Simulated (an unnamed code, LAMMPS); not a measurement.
# A ladder of settings on glassy 67P2O5-33MgO (mol %) (80 atoms), part 2 of 2

One fixed geometry of glassy 67P2O5-33MgO (mol %) (80 atoms) is solved on a ladder of settings. A setting counts as converged where the r.m.s. difference of forces stays under 1 % of the r.m.s. force.

unnamed code; Kohn-Sham DFT, PBE, PAW (set soft_2), plane waves.

The cell: 20 P, 5 Mg and 55 O. The quench rate of 25 K/ps is many orders above laboratory rates. The network of bonds at the start is that of the classical potential that made the cell. The Brillouin zone is sampled at Γ only, in a cell whose shortest periodic width is 11 Å.

So far. Step 8 (Functional RPBE): Forces differ from the reference by 89 meV/Å r.m.s., 5.3 % of their size; the pressure by +2.6 GPa and the gap by +0.032 eV. Step 9 (Cutoff 500 eV): Forces differ from the reference by 1.2 meV/Å r.m.s., 0.069 % of their size, well within a tolerance of 1 %; the energy by -3.9 meV/atom and the pressure by +0.021 GPa.

### Step 11. What the reference run shows

The comparisons rest on this run, so its electronic structure is set out here.

Neighbours are counted within 2.02 Å (O-P), 2.73 Å (O-Mg).

Length of the force by element and coordination:

| element | coordination | atoms | mean length of the force (eV/Å) | spread | least | most |
| --- | --- | --- | --- | --- | --- | --- |
| Mg | all | 5 | 0.979 | 0.539 | 0.180 | 1.65 |
| Mg | 4 | 3 | 0.580 | 0.287 | 0.180 | 0.842 |
| Mg | 5 | 2 | 1.58 | 0.0759 | 1.50 | 1.65 |
| O | all | 55 | 1.98 | 1.12 | 0.152 | 4.69 |
| O | 1 | 10 | 1.55 | 1.03 | 0.152 | 3.19 |
| O | 2 | 43 | 1.98 | 1.06 | 0.446 | 4.30 |
| O | 3 | 2 | 3.96 | 0.730 | 3.23 | 4.69 |
| P | all | 20 | 4.07 | 1.88 | 1.08 | 6.89 |

Intrinsic-atomic-orbital charges by element and coordination:

| element | coordination | atoms | mean charge (e) | spread | least | most |
| --- | --- | --- | --- | --- | --- | --- |
| Mg | all | 5 | 1.64 | 0.0058 | 1.63 | 1.65 |
| Mg | 4 | 3 | 1.64 | 0.0075 | 1.63 | 1.65 |
| Mg | 5 | 2 | 1.64 | 4.0e-4 | 1.64 | 1.64 |
| O | all | 55 | -0.954 | 0.0943 | -1.14 | -0.819 |
| O | 1 | 10 | -0.987 | 0.0645 | -1.11 | -0.856 |
| O | 2 | 43 | -0.939 | 0.0938 | -1.14 | -0.819 |
| O | 3 | 2 | -1.11 | 0.0069 | -1.12 | -1.10 |
| P | all | 20 | 2.21 | 0.0353 | 2.16 | 2.28 |

States in the cell by windows of 1 eV, zero at the Fermi level; the larger projections on atomic orbitals stand beside the total:

| from (eV) | to (eV) | total | O p | P p | O s |
| --- | --- | --- | --- | --- | --- |
| -10 | -9 | 2.0 | 1.4 | 0.4 | 0.1 |
| -9 | -8 | 10.7 | 7.9 | 1.1 | 1.1 |
| -8 | -7 | 35.3 | 27.5 | 3.0 | 3.1 |
| -7 | -6 | 41.9 | 35.4 | 2.6 | 2.4 |
| -6 | -5 | 37.7 | 33.1 | 1.7 | 1.7 |
| -5 | -4 | 33.5 | 29.6 | 1.3 | 1.4 |
| -4 | -3 | 42.5 | 38.6 | 1.7 | 1.0 |
| -3 | -2 | 44.1 | 41.0 | 1.5 | 0.5 |
| -2 | -1 | 23.8 | 22.3 | 0.8 | 0.2 |
| -1 | 0 | 9.8 | 9.4 | 0.2 | 0.0 |
| 0 | 1 | 0.7 | 0.7 | 0.0 | 0.0 |
| 1 | 2 | 1.9 | 0.2 | 0.3 | 0.5 |
| 2 | 3 | 3.5 | 0.5 | 0.7 | 0.7 |
| 3 | 4 | 7.6 | 1.0 | 1.6 | 1.4 |
| 4 | 5 | 15.2 | 2.0 | 4.9 | 2.0 |

The curve was stored every 0.10 eV, coarse against its broadening of 0.08 eV, so these counts are rough.

With fixed occupations the program's Fermi level is the highest filled level; weight inside the gap is the broadening of levels at its edges.

Between -26 and -10 eV lie 158 more states.

The stored curve holds about 440 of the 480 electrons; the rest, give or take the few that broadening carries across the Fermi level, lie in deeper levels below its range.

The levels nearest the highest filled one (over half full), pooled over k-points and spins:

| level less the highest filled one (eV) | occupation |
| --- | --- |
| -0.987 | 2 |
| -0.955 | 2 |
| -0.716 | 2 |
| -0.616 | 2 |
| -0.429 | 2 |
| 0 | 2 |
| 1.91 | 0 |
| 2.91 | 0 |
| 2.98 | 0 |
| 3.36 | 0 |
| 3.60 | 0 |
| 3.78 | 0 |

Electrostatic potential energy in the ac plane at fractional y = 0.032, with atoms of P and Mg and O within 0.2 Å of it. With pseudopotentials it is smooth inside the atoms' cores, unlike the true potential.

Ten even steps from '_' (-44 eV) to '@' (10 eV), each cell a mean:
```
@@@@@@@@@@@@@@@@@@@@@@@@@@@@@@@@@@%%##**++**##%%@@@@@@@@@@@@
@@@@@@@@@@@@@@@@@@@@@@@@@@@@@@@@@@%%%%%%%%%%@@@@@@@@@@@@@@@@
@@@@@@@@@@@@@@@@@@@@@@@@@@@@@@@@@@@@@@@@@@@@@@@@@@@@@@@@@@@@
@@@@@@@@@@@@@@%%##%%@@@@@@@@@@@@@@@@@@@@@@@@@@@@@@@@@@@@@@@@
@@@@@@@@@@@@%%--::==####%%%%%%%%@@@@@@@@@@@@@@@@@@@@@@@@@@@@
@@@@@@@@@@@@%%==::--::::==##%%%%@@@@@@@@@@@@@@@@@@@@@@@@@@@@
@@@@@@@@@@@@@@%%**::____..++%%%%@@@@@@@@@@@@@@@@@@@@@@@@@@%%
++%%@@@@@@@@@@%%##--____..**%%@@@@@@@@@@@@@@@@@@@@@@@@%%++--
..##@@@@@@@@@@@@%%##==--++##%%@@@@@@@@@@@@@@@@@@@@@@@@**..__
--##@@@@@@@@@@@@@@%%**----##@@@@@@@@@@@@@@@@@@@@@@@@@@##--..
%%%%@@@@@@@@@@@@@@%%##++++%%@@@@@@@@@@@@@@@@@@@@@@@@@@%%####
@@@@@@@@@@@@@@@@@@%%%%##%%%%@@@@@@@@@@@@@@@@@@@@@@@@@@@@%%%%
@@@@@@@@@@@@%%++++##****##%%%%@@@@@@@@@@@@@@@@@@@@@@@@@@@@@@
@@@@@@@@@@@@--____==##**######%%@@@@@@@@@@@@@@@@@@@@@@@@@@@@
@@@@@@@@@@@@==....**%%%%##==::++##%%%%@@@@@@@@@@%%%%%%%%%%@@
@@@@@@@@@@@@@@##%%@@@@@@##==..--====**%%%%%%@@%%**====**%%@@
@@@@@@@@@@@@@@@@@@@@@@@@@@%%**==....==##%%@@%%##--____::##%%
@@@@@@@@@@@@@@@@@@@@@@@@@@%%%%++----**%%@@@@%%##--____::##%%
@@@@@@@@@@@@@@@@@@@@@@@@@@@@%%##**==++%%@@@@@@%%##++++**%%@@
@@@@@@%%@@@@@@@@@@@@@@@@@@@@@@%%--____++%%@@@@@@%%%%%%%%@@@@
@@@@%%++++##@@@@@@@@@@@@@@@@@@%%==____--**####++==##@@@@@@@@
@@@@++..__--%%@@@@@@@@@@@@@@@@@@%%++--..__..==::..==@@@@@@@@
@@@@**::..++@@@@@@@@@@@@@@@@@@@@%%##--______--====##@@@@@@@@
@@@@%%####%%@@@@@@@@@@@@@@@@@@@@%%##==______==%%@@@@@@@@@@@@
```
Columns run along a (10.7 Å; values clipped at the 3rd and 97th percentile), rows up along c (10.7 Å). Atoms in or near the plane, at fractional coordinates: P at (0.67, 0.05), Mg at (0.86, 0.29), O at (0.25, 0.41), O at (0.97, 0.63), O at (0.13, 0.08), O at (0.59, 0.16).

Valence density in the ac plane at fractional y = 0.032, with atoms of P and Mg and O within 0.2 Å of it. It is the smooth field of the valence electrons, not physical close to the nuclei.

Values in units of 1e0 e/Å³, 13 rows by 16 columns, each cell a mean:
```
0.1 0.1 0.1 0.0 0.0 0.0 0.0 0.0 0.1 0.3 0.6 0.3 0.1 0.0 0.0 0.0
0.1 0.1 0.0 0.2 0.4 0.1 0.0 0.0 0.1 0.1 0.1 0.0 0.0 0.0 0.0 0.1
0.0 0.0 0.1 1.0 3.1 1.1 0.3 0.3 0.2 0.0 0.0 0.0 0.0 0.0 0.0 0.0
0.3 0.0 0.0 0.4 1.3 0.8 0.5 0.4 0.1 0.0 0.0 0.0 0.0 0.0 0.1 0.5
2.3 0.1 0.0 0.0 0.2 0.8 1.2 0.3 0.0 0.0 0.0 0.0 0.0 0.0 0.8 5.1
0.9 0.1 0.0 0.0 0.1 0.9 2.0 0.4 0.0 0.0 0.0 0.0 0.0 0.0 0.4 1.8
0.1 0.0 0.1 0.5 0.9 0.5 0.4 0.2 0.0 0.0 0.0 0.0 0.0 0.0 0.1 0.1
0.1 0.0 0.2 3.1 4.8 0.9 0.5 1.4 0.6 0.2 0.2 0.3 0.1 0.0 0.1 0.2
0.1 0.0 0.1 0.6 0.9 0.2 0.5 2.4 1.4 0.5 0.6 0.7 0.2 3.5 2.5 0.1
0.1 0.1 0.0 0.0 0.0 0.0 0.1 0.3 0.5 0.7 0.4 0.2 0.2 8.1 5.8 0.2
0.1 0.2 0.3 0.1 0.0 0.0 0.0 0.1 1.3 4.6 1.5 0.2 0.4 0.4 0.1 0.1
0.2 2.1 3.8 0.5 0.0 0.0 0.0 0.0 0.7 2.6 1.3 0.8 2.9 2.3 0.2 0.0
0.1 1.2 2.1 0.3 0.0 0.0 0.0 0.0 0.1 0.4 0.4 0.5 1.1 0.7 0.1 0.0
```
Columns run along a (10.7 Å), rows up along c (10.7 Å). Atoms in or near the plane, at fractional coordinates: P at (0.67, 0.05), Mg at (0.86, 0.29), O at (0.25, 0.41), O at (0.97, 0.63), O at (0.13, 0.08), O at (0.59, 0.16).

Mean intrinsic-atomic-orbital charges: Mg +1.64, O -0.95, P +2.21 e.

### Step 12. Local order

Bonds and neighbours are counted at the geometry of the runs.

Density 2.19 g/cm³, 15.34 Å³ an atom.

Pair distribution functions g(r), in bins of 0.2 Å:

| r (Å) | total | O-O | O-P | O-Mg | P-P | P-Mg | Mg-Mg |
| --- | --- | --- | --- | --- | --- | --- | --- |
| 1.40 | 1.05 | 0.00 | 3.08 | 0.00 | 0.00 | 0.00 | 0.00 |
| 1.60 | 4.09 | 0.00 | 11.91 | 0.00 | 0.00 | 0.00 | 0.00 |
| 1.80 | 0.00 | 0.00 | 0.00 | 0.00 | 0.00 | 0.00 | 0.00 |
| 2.00 | 0.38 | 0.00 | 0.00 | 4.38 | 0.00 | 0.00 | 0.00 |
| 2.20 | 0.33 | 0.00 | 0.00 | 3.82 | 0.00 | 0.00 | 0.00 |
| 2.40 | 1.34 | 2.79 | 0.00 | 0.30 | 0.00 | 0.00 | 0.00 |
| 2.60 | 1.64 | 3.43 | 0.00 | 0.27 | 0.00 | 0.00 | 0.00 |
| 2.80 | 0.19 | 0.24 | 0.06 | 0.21 | 0.30 | 0.00 | 4.89 |
| 3.00 | 0.59 | 0.68 | 0.05 | 0.00 | 3.95 | 0.00 | 0.00 |
| 3.20 | 0.89 | 0.89 | 0.51 | 0.52 | 2.23 | 3.29 | 0.00 |
| 3.40 | 0.80 | 0.87 | 0.62 | 0.61 | 0.00 | 3.79 | 0.00 |
| 3.60 | 0.83 | 0.62 | 1.23 | 0.70 | 0.00 | 1.54 | 0.00 |
| 3.80 | 1.04 | 0.58 | 1.99 | 0.73 | 0.17 | 0.33 | 0.00 |
| 4.00 | 1.19 | 0.87 | 1.81 | 1.32 | 0.45 | 0.61 | 0.00 |
| 4.20 | 0.89 | 0.64 | 1.12 | 1.61 | 0.40 | 0.83 | 2.24 |
| 4.40 | 1.17 | 1.22 | 0.87 | 2.49 | 1.13 | 0.51 | 0.00 |
| 4.60 | 1.04 | 1.21 | 0.84 | 1.25 | 0.69 | 0.69 | 1.91 |
| 4.80 | 1.19 | 1.26 | 1.13 | 0.77 | 1.58 | 1.28 | 0.00 |
| 5.00 | 1.12 | 1.41 | 0.76 | 0.57 | 1.77 | 1.18 | 0.00 |
| 5.20 | 1.00 | 1.02 | 0.93 | 0.79 | 1.35 | 1.45 | 0.00 |

Bonds by pair of elements; cutoffs follow the first minimum of g(r), held within bounds set by covalent radii, and pairs that aren't listed don't count as bonded:

| pair A-B | cutoff (Å) | bonds | mean length (Å) | spread (Å) | shortest (Å) | B about A | A about B |
| --- | --- | --- | --- | --- | --- | --- | --- |
| O-P | 2.02 | 80 | 1.54 | 0.043 | 1.44 | 1.46 | 4 |
| O-Mg | 2.73 | 22 | 2.12 | 0.145 | 1.95 | 0.4 | 4.4 |

How many atoms have how many bonded neighbours:

| element | mean | 1 | 2 | 3 | 4 | 5 |
| --- | --- | --- | --- | --- | --- | --- |
| Mg | 4.4 | 0 | 0 | 0 | 3 | 2 |
| O | 1.85 | 10 | 43 | 2 | 0 | 0 |
| P | 4 | 0 | 0 | 0 | 20 | 0 |

Oxygen atoms by the number of network formers (Si, P, Ge, B, Al, As, Ga) bound to them:

| network formers bound to O | O atoms | per cent |
| --- | --- | --- |
| 0 | 0 | 0 |
| 1 | 30 | 54.5 |
| 2 | 25 | 45.5 |

Network units: each former by its oxygen neighbours and how many of them bridge to another former:

| former | O neighbours | bridging O | atoms |
| --- | --- | --- | --- |
| P | 4 | 1 | 1 |
| P | 4 | 2 | 8 |
| P | 4 | 3 | 11 |

For some of the pairs, g(r) has its first main peak near 2.5 Å (O-O), 1.5 Å (O-P), 2.1 Å (O-Mg), 3.1 Å (P-P) and 3.4 Å (P-Mg). Counting bonds as in the table, 60 % of Mg atoms have 4, 78 % of O atoms have 2 and all P atoms have 4 bonded neighbours. 46 % of the oxygens bridge two formers (P) and 54 % are non-bridging. The commonest P unit has 4 oxygens, 3 of them shared with other formers (11 of 20 atoms).

Local excerpt of 13 atoms (numbers count through the whole input) about Mg24, one of the 5 Mg atoms; x, y, z are measured from there.

| atom | x | y | z | distance (Å) | bonds | intrinsic-atomic-orbital charge (e) | Fx | Fy | Fz (eV/Å) |
| --- | --- | --- | --- | --- | --- | --- | --- | --- | --- |
| Mg24 | 0.00 | 0.00 | 0.00 | 0.00 | 5 | 1.64 | -0.29 | -1.35 | -0.90 |
| O55 | 0.97 | 0.97 | 1.43 | 1.98 | 2 | -1.00 | -0.62 | -0.01 | -0.49 |
| O54 | -1.85 | 0.63 | 0.70 | 2.07 | 2 | -1.03 | -0.36 | -0.41 | 0.59 |
| O59 | 1.64 | -1.28 | -0.45 | 2.13 | 2 | -1.05 | -0.67 | 0.65 | -0.53 |
| O68 | -0.65 | 0.23 | -2.02 | 2.14 | 2 | -1.05 | 0.20 | 0.51 | 0.15 |
| O40 | -0.97 | -2.24 | 0.20 | 2.45 | 2 | -0.99 | 0.43 | -2.11 | -0.09 |
| O67 | -2.94 | -0.02 | -1.35 | 3.23 | 2 | -0.89 | -3.27 | -0.97 | 0.37 |
| P2 | -1.99 | -0.20 | -2.54 | 3.23 | 4 | 2.20 | 4.35 | -4.18 | 1.16 |
| P19 | -3.24 | 0.50 | 0.14 | 3.28 | 4 | 2.21 | 2.52 | 1.12 | -0.74 |
| P15 | 1.11 | 1.25 | 2.86 | 3.31 | 4 | 2.28 | -0.36 | -1.55 | -0.77 |
| P6 | 2.64 | -1.38 | -1.58 | 3.37 | 4 | 2.16 | 1.82 | 0.81 | 3.03 |
| O52 | 2.90 | 0.08 | -2.18 | 3.63 | 2 | -0.90 | 0.53 | -1.16 | 1.92 |
| P13 | -0.91 | -3.72 | 0.60 | 3.87 | 4 | 2.22 | 0.61 | 5.29 | -4.38 |

The column of bonds counts only the pairs O-P within 2.02 Å, O-Mg within 2.73 Å; other neighbours, such as metal atoms beside each other in a compound, aren't counted, and periodic images can show an atom twice.

### Step 13. What came out

* free energy per atom: -699.5419 eV/atom
* pressure: 1.321 GPa
* r.m.s. force component: 1.699 eV/Å
* gap (highest filled to lowest empty level): 1.909 eV
* wall time of the 7 DFT runs: 5.6 min

What this shows: Tightening the reference moves its forces by 0.069 % with a cutoff of 500 eV, within the tolerance. No finished run tests a denser k-mesh on its own, so convergence there is open. Of the other numerical variants, support functions low (0.056 %) stays within 1 % of the reference. Among the changes of functional, dispersion, potentials or spin set against this reference, functional HSE06 moves the forces most, by 356 meV/Å r.m.s. (21 %). At 80 atoms the run with support functions low takes roughly 8.6 times the time of plane waves (whose run also made extra analyses, so the like-for-like ratio is larger), in 13 SCF cycles against 10. Differences between support functions and plane waves include what basis error the plane-wave run still has. The gap changes by +1.80 eV with HSE06.

The highest filled and lowest empty levels differ by 1.91 eV (at Γ alone); a semilocal functional tends to put such gaps too low. In a disordered cell it changes from sample to sample, and tail or defect levels can set it. Counting bonds as in the table, 60 % of Mg atoms have 4, 78 % of O atoms have 2 and all P atoms have 4 bonded neighbours. 46 % of the oxygens bridge two formers (P) and 54 % are non-bridging.

Caveats: The force components of 1.7 eV/Å r.m.s. come partly from thermal motion and partly from the difference between the classical potential and DFT. The pressure of a single frame lacks the kinetic term.

Measured cost of this study's runs, whether or not they are used above (MgP4O11, 80 atoms), on shared hosts:

| program | run | level | k-mesh | cutoff | hardware | wall time |
| --- | --- | --- | --- | --- | --- | --- |
| unnamed code | SCF and DOS | PBE | 1×1×1 | 420 eV | 4 threads of Intel Xeon 6975P-C (Granite Rapids) | 12 s |
| unnamed code | SCF and DOS | PBE | 1×1×1 | 1240 eV | 4 threads of Intel Xeon 6975P-C (Granite Rapids) | 47 s |
| unnamed code | SCF and DOS | PBE+D3(BJ) | 1×1×1 | 420 eV | 4 threads of Intel Xeon 6975P-C (Granite Rapids) | 11 s |
| unnamed code | SCF and DOS | PBE, low-accuracy support functions | 1×1×1 | 420 eV | 4 threads of Intel Xeon 6975P-C (Granite Rapids) | 1.7 min |
| unnamed code | SCF and DOS | HSE06 | 1×1×1 | 420 eV | 4 threads of Intel Xeon 6975P-C (Granite Rapids) | 2.3 min |
| unnamed code | SCF and DOS | RPBE | 1×1×1 | 420 eV | 4 threads of Intel Xeon 6975P-C (Granite Rapids) | 9.7 s |
| unnamed code | SCF and DOS | PBE | 1×1×1 | 500 eV | 4 threads of Intel Xeon 6975P-C (Granite Rapids) | 13 s |

[Logs are printed without paths, hosts, clocks, repeated set-up lines and the standing remarks that a program may print on its own settings, such as how far it seeks lower states.]

[Hosts, paths, dates, database ids (printed as entryN), source tags and the programs' standing remarks are cut or masked in the printed files.]
